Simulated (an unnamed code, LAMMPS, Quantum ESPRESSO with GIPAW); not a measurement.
# What 67Zn and 17O NMR sees in a model phosphate glass

The model is a phosphate glass of 36 atoms, P8Zn4O24, relaxed by DFT.

```xyz
36
Lattice="8.7246 -0.3604 -0.7685 -0.3604 7.2776 -0.2550 -0.7685 -0.2550 7.6495" Properties=species:S:1:pos:R:3 pbc="T T T"
P     1.6095    5.4632    3.5240
P     3.1456    4.2805    5.8632
P     5.3706   -0.1813   -0.3219
P    -0.7928    2.6539    6.4810
P     7.3899    5.6119    3.5351
P     4.9159    1.7756    5.4061
P     1.0341    1.2765    1.1003
P     5.9308    3.8204    1.6243
Zn    2.8341    3.7713    1.3095
Zn    3.7734    0.5801    2.4368
Zn    7.4906    1.3779    2.5573
Zn   -1.6103    5.6101    7.7429
O     2.3448    4.3586    4.5230
O     4.3162    3.2543    5.5077
O     4.4200   -0.3125    0.8230
O     3.8493    5.6756    5.9728
O     1.3821    4.6679    2.2714
O     4.5333    4.3099    2.0356
O     3.1017    4.0777   -0.6427
O     5.9943    2.2824    1.6710
O     4.8346    1.2962    4.0024
O     2.5140    1.7721    1.3967
O     0.1022    2.0625    1.9759
O     5.7126    6.8579    7.2174
O     2.4481    6.7089    3.4773
O    -0.5602    3.9471    7.1881
O     0.9748   -0.2356    1.0829
O     6.4664    4.4407    0.3474
O     6.3409    1.8945    5.9892
O    -0.5310    2.5134    5.0146
O     4.1137    0.8967    6.4539
O     7.4122   -0.5386    2.8562
O     0.7698    1.7241   -0.4600
O     0.2955    5.7612    4.3499
O     6.9338    5.6971    4.9531
O     6.9162    4.2452    2.8734
```

Atoms are numbered through the whole cell, in this order.

```
atom      surroundings    further  mean bond (Å)  bridge angle (°)
 Zn9             Zn[4]          -          1.976                 -
Zn10             Zn[4]          -          1.995                 -
Zn11             Zn[4]          -          1.954                 -
Zn12             Zn[5]          -          2.065                 -
 O13    bridging P-O-P          -          1.612               141
 O14    bridging P-O-P          -          1.598               152
 O15  non-bridging P-O  near 1 Zn          1.494                 -
 O16    bridging P-O-P          -          1.608               142
 O17  non-bridging P-O  near 1 Zn          1.501                 -
 O18  non-bridging P-O  near 1 Zn          1.537                 -
 O19  non-bridging P-O  near 1 Zn          1.476                 -
 O20  non-bridging P-O  near 1 Zn          1.540                 -
 O21  non-bridging P-O  near 1 Zn          1.485                 -
 O22  non-bridging P-O  near 2 Zn          1.589                 -
 O23  non-bridging P-O  near 1 Zn          1.501                 -
 O24  non-bridging P-O  near 1 Zn          1.478                 -
 O25  non-bridging P-O  near 1 Zn          1.502                 -
 O26  non-bridging P-O  near 1 Zn          1.492                 -
 O27  non-bridging P-O  near 1 Zn          1.513                 -
 O28  non-bridging P-O  near 1 Zn          1.517                 -
 O29    bridging P-O-P          -          1.604               147
 O30  non-bridging P-O  near 1 Zn          1.496                 -
 O31    bridging P-O-P          -          1.626               130
 O32  non-bridging P-O  near 1 Zn          1.502                 -
 O33    bridging P-O-P          -          1.619               135
 O34    bridging P-O-P          -          1.612               146
 O35  non-bridging P-O  near 1 Zn          1.492                 -
 O36    bridging P-O-P          -          1.619               136
```

Q: Estimate the NMR parameters of these atoms (PBE; GIPAW shieldings, PAW field gradients).

Shifts follow from reference lines fitted to measured solids with this functional and these files. 17O: δ = (263.5 − σ) / 1.182, zero at liquid water, fitted to 7 measured sites in Al2O3, Li2SO4·H2O, MgO, Na2Si2O5 and SiO2, with a scatter of 5.0 ppm (standard error over the points kept). Those crystals were relaxed in atoms and cell by the unnamed code on the PAW set used for this model (soft_1). The σ that goes into the line is σ_iso plus the shape term of a spherical sample, 7.9 ppm here. Of the shifts, some of 17O (fitted from -8 to 109 ppm) lie beyond the fitted range, where the error can exceed the scatter.

σ_iso holds no macroscopic shape term. C_Q is for 67Zn and 17O.

```
atom  σ_iso (ppm)  span (ppm)  δ_iso (ppm)  C_Q (MHz)   η_Q
 Zn9         1652         175            -      11.31  0.70
Zn10         1743         197            -     -14.37  0.41
Zn11         1646         116            -      -9.76  0.92
Zn12         1782         171            -       9.49  0.35
 O13        127.7       114.1        108.2      -9.34  0.31
 O14        139.7       116.6         98.0     -10.30  0.24
 O15        170.0        94.8         72.4      -6.94  0.26
 O16        127.2       108.0        108.6      -9.51  0.22
 O17        166.0       108.8         75.8      -6.23  0.57
 O18        174.6        88.4         68.5      -6.55  0.59
 O19        171.3        76.0         71.3      -6.62  0.10
 O20        161.3        87.8         79.7      -6.17  0.76
 O21        161.2        81.2         79.9      -6.84  0.20
 O22        179.8        96.1         64.1       6.55  0.80
 O23        168.3        77.2         73.8      -6.38  0.31
 O24        128.5        82.3        107.6      -5.91  0.27
 O25        168.7       102.4         73.5      -6.69  0.14
 O26        150.4        72.8         89.0      -6.39  0.27
 O27        168.5        94.5         73.7      -6.27  0.34
 O28        159.0        76.3         81.7      -6.97  0.34
 O29        130.3        98.1        106.0      -9.67  0.17
 O30        174.1        90.1         68.9      -6.70  0.30
 O31        119.4       104.0        115.2      -9.07  0.44
 O32        181.5        82.1         62.7      -6.78  0.15
 O33        120.1       112.6        114.7      -8.86  0.28
 O34        134.5       128.2        102.4      -9.74  0.26
 O35        160.8       102.9         80.2      -6.64  0.11
 O36        120.2       108.3        114.6      -8.94  0.33
```

Non-bridging oxygens have smaller couplings than bridging ones (mean P_Q 6.7 against 9.6 MHz), as their bonds to the modifiers are more ionic. The shares of structural units belong to this one small cell, cooled at 10 K/ps, and are not those of a real glass. In tests on four oxide crystals this set-up gave field gradients 4 to 9 % above those of a second PAW code at oxygen, and 6 % below at Al in corundum. The k mesh (2×2×2, shifted) is coarse and was not converged for this cell.

Measured cost of this study's runs, whether or not they are used above (PBE, ZnP2O6, 36 atoms, k-mesh 2×2×2), on shared hosts:

| program | run | cutoff | hardware | wall time |
| --- | --- | --- | --- | --- |
| unnamed code | SCF and fields at the nuclei | 420 eV | 4 threads of Arm Neoverse V1 | 23 s |

Each time is that of one step. Some steps read the files of earlier runs, which need not all be listed here.

[Logs are printed without paths, hosts, clocks, repeated set-up lines and the standing remarks that a program may print on its own settings, such as how far it seeks lower states.]

[Hosts, paths, dates, database ids (printed as entryN), source tags and the programs' standing remarks are cut or masked in the printed files.]

[Where a shifted k mesh is named, it is that of the shielding runs; field gradients and relaxations by the unnamed code can have run on the unshifted mesh.]

[This study's Quantum ESPRESSO runs used a patched development version (8.0dev).]
